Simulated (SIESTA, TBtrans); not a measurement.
# disilanedithiolate between adatoms on two Au(111) faces, 3 x 3 cell: electron transport, part 2 of 3

Aim: how much does the transmission of disilanedithiolate between adatoms on two Au(111) faces, 3 x 3 cell hang on the level of theory, and what does each level cost? The current runs along the third cell vector; the first and last atoms are layers of the leads.

SIESTA 5.4.2 and TBtrans 5.4.2; PBE, numerical atomic orbitals (DZP), PseudoDojo norm-conserving files converted to PSML; other levels are named step by step (the session's first sound run).

So far. Step 2 (The electrode): SIESTA lists orbital radii in bohr. The longest on the lead's atoms, 6.13 bohr, is 3.24 Å, so two such orbitals overlap up to 6.49 Å; the nearest atoms of layers two apart are 9.78 Å apart. The projectors of the pseudopotentials let the Hamiltonian reach a little farther than the overlap.

### Step 3. Self-consistent junction, 0 V, case PBE, DZP

This step: PBE, numerical atomic orbitals (DZP), PseudoDojo norm-conserving files converted to PSML; periodic run of the junction (SIESTA 5.4.2).

The junction runs as a periodic cell, and its Hamiltonian is saved for the transmission.

DEV.fdf

```
SystemLabel DEV
NumberOfAtoms 82
NumberOfSpecies 4
%block ChemicalSpeciesLabel
  1 79 Au
  2 16 S
  3 1 H
  4 14 Si
%endblock ChemicalSpeciesLabel
LatticeConstant 1.0 Ang
%block LatticeVectors
  8.845906 0.000000 0.000000
  4.422953 7.660779 0.000000
  0.000000 0.000000 30.100256
%endblock LatticeVectors
AtomicCoordinatesFormat Ang
%block AtomicCoordinatesAndAtomicSpecies
  0.000000 0.000000 1.203775 1
  1.474318 2.553593 1.203775 1
  2.948635 5.107186 1.203775 1
  2.948635 0.000000 1.203775 1
  4.422953 2.553593 1.203775 1
  5.897271 5.107186 1.203775 1
  5.897271 0.000000 1.203775 1
  7.371588 2.553593 1.203775 1
  8.845906 5.107186 1.203775 1
  1.474318 0.851198 3.611326 1
  2.948635 3.404791 3.611326 1
  4.422953 5.958384 3.611326 1
  4.422953 0.851198 3.611326 1
  5.897271 3.404791 3.611326 1
  7.371588 5.958384 3.611326 1
  7.371588 0.851198 3.611326 1
  8.845906 3.404791 3.611326 1
  10.320223 5.958384 3.611326 1
  2.948635 1.702395 6.018877 1
  4.422953 4.255988 6.018877 1
  5.897271 6.809581 6.018877 1
  5.897271 1.702395 6.018877 1
  7.371588 4.255988 6.018877 1
  8.845906 6.809581 6.018877 1
  8.845906 1.702395 6.018877 1
  10.320223 4.255988 6.018877 1
  11.794541 6.809581 6.018877 1
  4.422953 2.553593 8.185672 1
  5.502456 3.329669 10.123403 2
  3.241401 4.313831 11.751067 3
  4.436049 3.459703 11.983930 4
  3.958780 2.089615 12.312797 3
  6.188782 5.685038 13.393779 3
  5.756732 4.291603 13.682552 4
  6.965481 3.446705 13.875436 3
  4.702245 4.305521 15.558345 2
  4.422953 2.553593 17.099483 1
  1.474318 0.851198 19.266279 1
  2.948635 3.404791 19.266279 1
  4.422953 5.958384 19.266279 1
  4.422953 0.851198 19.266279 1
  5.897271 3.404791 19.266279 1
  7.371588 5.958384 19.266279 1
  7.371588 0.851198 19.266279 1
  8.845906 3.404791 19.266279 1
  10.320223 5.958384 19.266279 1
  2.948635 1.702395 21.673829 1
  4.422953 4.255988 21.673829 1
  5.897271 6.809581 21.673829 1
  5.897271 1.702395 21.673829 1
  7.371588 4.255988 21.673829 1
  8.845906 6.809581 21.673829 1
  8.845906 1.702395 21.673829 1
  10.320223 4.255988 21.673829 1
  11.794541 6.809581 21.673829 1
  0.000000 0.000000 24.081380 1
  1.474318 2.553593 24.081380 1
  2.948635 5.107186 24.081380 1
  2.948635 0.000000 24.081380 1
  4.422953 2.553593 24.081380 1
  5.897271 5.107186 24.081380 1
  5.897271 0.000000 24.081380 1
  7.371588 2.553593 24.081380 1
  8.845906 5.107186 24.081380 1
  1.474318 0.851198 26.488930 1
  2.948635 3.404791 26.488930 1
  4.422953 5.958384 26.488930 1
  4.422953 0.851198 26.488930 1
  5.897271 3.404791 26.488930 1
  7.371588 5.958384 26.488930 1
  7.371588 0.851198 26.488930 1
  8.845906 3.404791 26.488930 1
  10.320223 5.958384 26.488930 1
  2.948635 1.702395 28.896481 1
  4.422953 4.255988 28.896481 1
  5.897271 6.809581 28.896481 1
  5.897271 1.702395 28.896481 1
  7.371588 4.255988 28.896481 1
  8.845906 6.809581 28.896481 1
  8.845906 1.702395 28.896481 1
  10.320223 4.255988 28.896481 1
  11.794541 6.809581 28.896481 1
%endblock AtomicCoordinatesAndAtomicSpecies
XC.Functional GGA
XC.Authors PBE
PAO.BasisSize DZP
PAO.EnergyShift 0.01 Ry
PAO.SplitNorm 0.15
Mesh.Cutoff 300 Ry
ElectronicTemperature 300 K
Spin non-polarized
MaxSCFIterations 200
SCF.MustConverge true
SCF.DM.Tolerance 0.0001
SCF.H.Tolerance 0.001 eV
SCF.Mixer.Method Pulay
SCF.Mixer.Weight 0.05
SCF.Mixer.History 10
WriteMullikenPop 1
%block kgrid.MonkhorstPack
  4 0 0 0.0
  0 4 0 0.0
  0 0 2 0.0
%endblock kgrid.MonkhorstPack
%block TS.Elecs
  Left
  Right
%endblock TS.Elecs
%block TS.Elec.Left
  HS ELEC.TSHS
  chemical-potential Left
  semi-inf-direction -A3
  electrode-position 1
  bulk false
  Eta 0.0001 eV
  Out-of-core true
  tbt.Out-of-core false
%endblock TS.Elec.Left
%block TS.Elec.Right
  HS ELEC.TSHS
  chemical-potential Right
  semi-inf-direction +A3
  electrode-position end -1
  bulk false
  Eta 0.0001 eV
  Out-of-core true
  tbt.Out-of-core false
%endblock TS.Elec.Right
%block TS.ChemPots
  Left
  Right
%endblock TS.ChemPots
%block TS.ChemPot.Left
  mu V/2
  contour.eq
    begin
      C-Left
      T-Left
    end
%endblock TS.ChemPot.Left
%block TS.Contour.C-Left
  part circle
  from -130.0 eV + V/2 to -10 kT + V/2
  points 40
  method g-legendre
%endblock TS.Contour.C-Left
%block TS.Contour.T-Left
  part tail
  from prev to inf
  points 10
  method g-fermi
%endblock TS.Contour.T-Left
%block TS.ChemPot.Right
  mu -V/2
  contour.eq
    begin
      C-Right
      T-Right
    end
%endblock TS.ChemPot.Right
%block TS.Contour.C-Right
  part circle
  from -130.0 eV - V/2 to -10 kT - V/2
  points 40
  method g-legendre
%endblock TS.Contour.C-Right
%block TS.Contour.T-Right
  part tail
  from prev to inf
  points 10
  method g-fermi
%endblock TS.Contour.T-Right
TS.Elecs.Neglect.Principal true
TS.Contours.Eq.Pole 2.5 eV
%block TS.Contours.nEq
  neq
%endblock TS.Contours.nEq
%block TS.Contour.nEq.neq
  part line
  from -|V|/2 - 5 kT to |V|/2 + 5 kT
  delta 0.02 eV
  method mid-rule
%endblock TS.Contour.nEq.neq
SaveElectrostaticPotential true
DM.UseSaveDM true
SolutionMethod diagon
TS.HS.Save true
```

On the command line:

```
> OMP_NUM_THREADS=1 mpirun -n 4 siesta DEV.fdf > dzp.scf0.out
```

What it wrote:

```text
[set-up: chosen lines alone; mixer, timer, moment and ruler lines and repeats of a warning are left out throughout]
                           *  WELCOME TO SIESTA  *
reinit: Reading from file DEV.fdf
reinit: System Label: DEV
Semicore shell(s) with  8 electrons included in the valence for Au
# WARNING: This information might be incomplete!
siesta: System type = bulk
initatomlists: Number of atoms, orbitals, and projectors:     82  1478  1942
redata: Spin configuration                          = none
redata: Mesh Cutoff                                 =   300.0000 Ry
redata: Max. number of SCF Iter                     =      200
Total number of electrons:  1430.000000
siesta: k-grid: Number of k-points = 23
Attempting to read DM from file... Failed...
InitMesh: MESH = 80 x 80 x 320 = 2048000
InitMesh: Mesh cutoff (required, used) =   300.000   301.395 Ry
[...]
iscf     Eharris(eV)        E_KS(eV)     FreeEng(eV)     dDmax    Ef(eV) dHmax(eV)
   scf:    1  -296557.068813  -298286.802660  -298286.891650  1.910613  0.129828 88.921506
   scf:    2  -292003.893715  -297116.676643  -297116.800370  1.495949 -0.732003163.690616
   scf:    3  -298221.921332  -298928.303648  -298928.397720  1.290385 -0.764088 38.758199
   scf:    4  -298843.422313  -298972.570088  -298972.652971  0.238545 -0.959859 37.157789
   scf:    5  -299141.623864  -299086.360999  -299086.463368  0.230424 -1.337588 15.803374
   scf:    6  -299225.005241  -299174.968025  -299175.071143  0.331552 -2.236020  7.346829
   scf:    7  -299073.388209  -299146.815267  -299146.892138  0.975333 -2.637508 30.499039
   scf:    8  -299088.087204  -299118.797618  -299118.870949  0.132571 -2.670083 36.551568
   scf:    9  -299188.829295  -299208.092320  -299208.151337  1.283302 -2.711977  6.068703
   scf:   10  -299207.686757  -299207.928588  -299207.986422  0.014194 -2.696875  6.216416
   scf:   11  -299209.630315  -299208.842829  -299208.902351  0.014759 -2.718646  4.800858
   scf:   12  -299210.544337  -299209.885312  -299209.947498  0.031246 -2.757355  2.198126
   scf:   13  -299210.154688  -299210.031682  -299210.094913  0.011725 -2.757729  1.606252
   scf:   14  -299210.235739  -299210.207634  -299210.273606  0.036521 -2.774193  0.502400
   scf:   15  -299210.198580  -299210.208621  -299210.275262  0.008643 -2.779730  0.598219
   scf:   16  -299210.219289  -299210.219797  -299210.286522  0.010503 -2.784853  0.380654
   scf:   17  -299210.225010  -299210.225864  -299210.292134  0.005317 -2.783647  0.157047
   scf:   18  -299210.229954  -299210.228465  -299210.295300  0.006125 -2.787065  0.139833
   scf:   19  -299210.229066  -299210.229219  -299210.296016  0.002053 -2.787911  0.090916
   scf:   20  -299210.224444  -299210.228606  -299210.296104  0.011472 -2.793365  0.227850
   scf:   21  -299210.231237  -299210.230351  -299210.297749  0.003521 -2.792890  0.080757
   scf:   22  -299210.230805  -299210.230680  -299210.298138  0.001459 -2.793390  0.023955
   scf:   23  -299210.230628  -299210.230724  -299210.298311  0.001707 -2.796048  0.047709
   scf:   24  -299210.230702  -299210.230758  -299210.298416  0.001602 -2.796814  0.010014
   scf:   25  -299210.230726  -299210.230745  -299210.298446  0.000230 -2.797228  0.010419
   scf:   26  -299210.230734  -299210.230743  -299210.298459  0.000312 -2.797693  0.007123
   scf:   27  -299210.230720  -299210.230733  -299210.298466  0.000187 -2.798047  0.004348
   scf:   28  -299210.230727  -299210.230730  -299210.298469  0.000127 -2.798361  0.002331
   scf:   29  -299210.230732  -299210.230731  -299210.298469  0.000073 -2.798432  0.000927
SCF Convergence by DM+H criterion
max |DM_out - DM_in|         :     0.0000734274
max |H_out - H_in|      (eV) :     0.0009266509
SCF cycle converged after 29 iterations
[...]
siesta: E_KS(eV) =          -299210.2307
[...]
Max    1.043804    constrained
[...]
[... cut ...]
[...]
siesta: Final energy (eV):
siesta:  Band Struct. =  -48057.162617
siesta:       Kinetic =   85869.012731
siesta:       Hartree =  770681.603866
siesta:         Edftu =       0.000000
siesta:       Eso     =       0.000000
siesta:    Ext. field =       0.000000
siesta:         Exch. =  -49628.371487
siesta:         Corr. =   -3071.755361
siesta:     Bulk bias =       0.000000
siesta:   Exch.-corr. =  -52700.126847
siesta:  Ion-electron =-1637392.401887
siesta:       Ion-ion =  534331.681406
siesta:       Ekinion =       0.000000
siesta: D3 dispersion =       0.000000
siesta:         Total = -299210.230731
siesta:         Fermi =      -2.798432
[...]
WARNING: BASIS_ENTHALPY and BASIS_HARRIS_ENTHALPY files are deprecated. They will be removed in future releases.
[...]
dhscf: Vacuum level (max, mean) =    2.485275    2.199131 eV
[...]
Job completed
Job completed
```

The job ended after 41 min (4 MPI ranks of Arm Neoverse V1, shared host; peak memory 1.7 GiB).

This step gave:

- free energy: -299210.2985 eV
- Fermi energy: -2.798 eV
- orbitals: 1478

This run is periodic; the leads' self-energies come in only at the next step. The largest force on an atom between the electrode layers is 1.2 eV/Å, so this geometry lies well off its minimum at this level.

### Step 4. T(E) at 0 V, case PBE, DZP

This step: PBE, numerical atomic orbitals (DZP), PseudoDojo norm-conserving files converted to PSML; Hamiltonian of the periodic cell between leads' self-energies (TBtrans 5.4.2).

T(E) comes from the Green function of the saved Hamiltonian with both leads attached, energy by energy.

TBT.fdf

```
TS.Voltage 0 eV
TBT.HS DEV.TSHS
%block TBT.k
  4 0 0 0.0
  0 4 0 0.0
  0 0 1 0.0
%endblock TBT.k
%block TBT.Contour.line
  from -1.02 eV to 1.02 eV
  delta 0.04 eV
  method mid-rule
%endblock TBT.Contour.line
TBT.T.Bulk true
TBT.DOS.Gf true
TBT.T.Eig 3
TBT.Elecs.Eta 0.0001 eV
%include DEV.fdf
```

On the command line:

```
> OMP_NUM_THREADS=1 mpirun -n 4 tbtrans TBT.fdf > dzp.tbt0.out
```

What it wrote:

```text
[set-up: chosen lines alone; mixer, timer, moment and ruler lines and repeats of a warning are left out throughout]
                           *  WELCOME TO TBtrans  *
reinit: Reading from file TBT.fdf
reinit: System Label: DEV
tbt: Number of transport k-points = 10
tbt: Electronic temperature (reference)             =  300.0000 K
tbt: No applied bias
tbt:           >> Electrodes <<
tbt: >> Left
tbt:   Chemical shift                               =    0.000000 eV
tbt:   Electronic temperature                       =  300.000000 K
tbt:   Electrode self-energy imaginary Eta          =  0.1000E-03 eV
tbt: >> Right
tbt:   Chemical shift                               =    0.000000 eV
tbt:   Electronic temperature                       =  300.000000 K
tbt:   Electrode self-energy imaginary Eta          =  0.1000E-03 eV
ts:              >> TBtrans contour <<
 Left principal cell is perfect!
 Right principal cell is perfect!
Region (28): [A]-device
  [ 28 -- 55 ]
  [ 1 -- 27 ]
  [ 28 -- 31 ]
  [ 56 -- 82 ]
  [ 38 -- 55 ]
Region (3): [TRI] device region
tbt: [memory] sum of electrode and sparse: 51.890 MB
tbt: Estimated file size of DEV.TBT.nc: 2.901 MB
[...]
Currents (ensure entire Fermi function window):
Left -> Right, V [V] / I [A]:  0.00000     V /  0.00000     A
Left -> Right, V [V] / P [W]:  0.00000     V /  0.00000     W
```

The job ended after 30 min (4 MPI ranks; peak memory 0.64 GiB).

Numbers from this step:

- transmission at the Fermi level: 0.1482
- open channels of the lead: 7.685
- conductance: 0.1511 G₀
- thermopower: 43.53 μV/K

One spin. Table of transmission by energy, zero at the Fermi level:

| energy (eV) | transmission |
| --- | --- |
| -1.000 | 0.452 |
| -0.920 | 0.442 |
| -0.880 | 0.396 |
| -0.800 | 0.297 |
| -0.720 | 0.238 |
| -0.640 | 0.225 |
| -0.600 | 0.240 |
| -0.520 | 0.329 |
| -0.440 | 0.583 |
| -0.360 | 0.954 |
| -0.320 | 0.976 |
| -0.240 | 0.599 |
| -0.160 | 0.323 |
| -0.120 | 0.263 |
| -0.040 | 0.194 |
| 0.000 | 0.148 |
| 0.040 | 0.109 |
| 0.120 | 0.0732 |
| 0.160 | 0.0632 |
| 0.240 | 0.0480 |
| 0.320 | 0.0610 |
| 0.360 | 0.0954 |
| 0.400 | 0.157 |
| 0.440 | 0.142 |
| 0.520 | 0.0352 |
| 0.600 | 0.0221 |
| 0.640 | 0.0203 |
| 0.720 | 0.0184 |
| 0.800 | 0.0175 |
| 0.880 | 0.0170 |
| 0.920 | 0.0168 |
| 1.000 | 0.0168 |

At the mean Fermi level; k in fractions of b1, b2. Transmission by k:

| k1 | k2 | weight | t |
| --- | --- | --- | --- |
| -0.25 | -9.19e-18 | 0.125 | 0.1227 |
| 0 | 0 | 0.0625 | 0.6344 |
| 0.5 | 1.84e-17 | 0.0625 | 0.1178 |
| -0.25 | 0.25 | 0.125 | 0.1284 |
| 0 | 0.25 | 0.125 | 0.1204 |
| 0.25 | 0.25 | 0.125 | 0.1175 |
| 0.5 | 0.25 | 0.125 | 0.1095 |
| -0.25 | 0.5 | 0.125 | 0.1049 |
| 0 | 0.5 | 0.0625 | 0.1158 |
| 0.5 | 0.5 | 0.0625 | 0.09634 |

One spin. The open channels of the lead by energy, zero at the Fermi level:

| energy (eV) | open channels of the lead |
| --- | --- |
| -1.000 | 5.69 |
| -0.960 | 5.68 |
| -0.880 | 5.69 |
| -0.840 | 5.69 |
| -0.800 | 5.69 |
| -0.720 | 5.69 |
| -0.680 | 5.69 |
| -0.640 | 5.69 |
| -0.560 | 5.81 |
| -0.520 | 5.81 |
| -0.440 | 6.56 |
| -0.400 | 6.56 |
| -0.360 | 6.56 |
| -0.280 | 7.68 |
| -0.240 | 7.68 |
| -0.200 | 7.68 |
| -0.120 | 7.68 |
| -0.080 | 7.68 |
| -0.040 | 7.68 |
| 0.000 | 7.68 |
| 0.040 | 7.68 |
| 0.080 | 7.68 |
| 0.120 | 7.68 |
| 0.200 | 7.68 |
| 0.240 | 7.31 |
| 0.280 | 7.31 |
| 0.360 | 7.31 |
| 0.400 | 7.31 |
| 0.440 | 7.31 |
| 0.520 | 7.31 |
| 0.560 | 7.31 |
| 0.640 | 7.31 |
| 0.680 | 7.31 |
| 0.720 | 7.31 |
| 0.800 | 7.31 |
| 0.840 | 7.31 |
| 0.880 | 7.31 |
| 0.960 | 7.31 |
| 1.000 | 7.31 |

Eigenchannel transmission against energy, zero at the Fermi level:

| energy (eV) | channel 1 | channel 2 |
| --- | --- | --- |
| -1.000 | 0.452 | 4.8e-4 |
| -0.960 | 0.464 | 5.1e-4 |
| -0.880 | 0.396 | 6.3e-4 |
| -0.840 | 0.343 | 7.3e-4 |
| -0.800 | 0.297 | 8.7e-4 |
| -0.720 | 0.237 | 0.00123 |
| -0.680 | 0.224 | 0.00147 |
| -0.640 | 0.223 | 0.00178 |
| -0.560 | 0.270 | 0.00279 |
| -0.520 | 0.325 | 0.00362 |
| -0.440 | 0.576 | 0.00740 |
| -0.400 | 0.777 | 0.0119 |
| -0.360 | 0.933 | 0.0220 |
| -0.280 | 0.771 | 0.0559 |
| -0.240 | 0.557 | 0.0416 |
| -0.200 | 0.401 | 0.0228 |
| -0.120 | 0.256 | 0.00709 |
| -0.080 | 0.218 | 0.00454 |
| -0.040 | 0.191 | 0.00314 |
| 0.000 | 0.146 | 0.00228 |
| 0.040 | 0.107 | 0.00173 |
| 0.080 | 0.0856 | 0.00135 |
| 0.120 | 0.0721 | 0.00108 |
| 0.200 | 0.0541 | 7.4e-4 |
| 0.240 | 0.0473 | 6.6e-4 |
| 0.280 | 0.0496 | 5.8e-4 |
| 0.360 | 0.0950 | 3.8e-4 |
| 0.400 | 0.157 | 2.8e-4 |
| 0.440 | 0.142 | 2.2e-4 |
| 0.520 | 0.0350 | 1.6e-4 |
| 0.560 | 0.0256 | 1.4e-4 |
| 0.640 | 0.0201 | 1.2e-4 |
| 0.680 | 0.0191 | 1.1e-4 |
| 0.720 | 0.0183 | 1.1e-4 |
| 0.800 | 0.0174 | 9.4e-5 |
| 0.840 | 0.0171 | 8.9e-5 |
| 0.880 | 0.0169 | 8.4e-5 |
| 0.960 | 0.0167 | 7.6e-5 |
| 1.000 | 0.0167 | 7.3e-5 |

The conductance is 0.151 G0. The largest eigenchannels at the Fermi level pass 0.15 and 0.0023 (means over the transverse mesh). The thermopower is positive, since T(E) falls through the Fermi level. By hand: With G0 = 2e²/h = 77.48 µS, G = 0.151 × 77.48 µS = 11.7 µS, a resistance of 85.4 kΩ a cell. Mott's formula S = −(π²k²T/3e) d ln T/dE has the factor 7.33 µV/K × eV at 300 K; T(−0.05 eV) = 0.2009 and T(+0.05 eV) = 0.1036 give a slope of -6.63 per eV and S ≈ 48.6 µV/K, against 43.5 from the full integral.

(Part 2 of 3 ends here.)

[Logs are printed without paths, hosts, clocks, repeated set-up lines and the standing remarks that a program may print on its own settings, such as how far it seeks lower states.]

[Hosts, paths, dates, database ids (printed as entryN), source tags and the programs' standing remarks are cut or masked in the printed files.]

[The hand estimate by Mott's formula is printed only where it lies within 25 % of the full integral.]
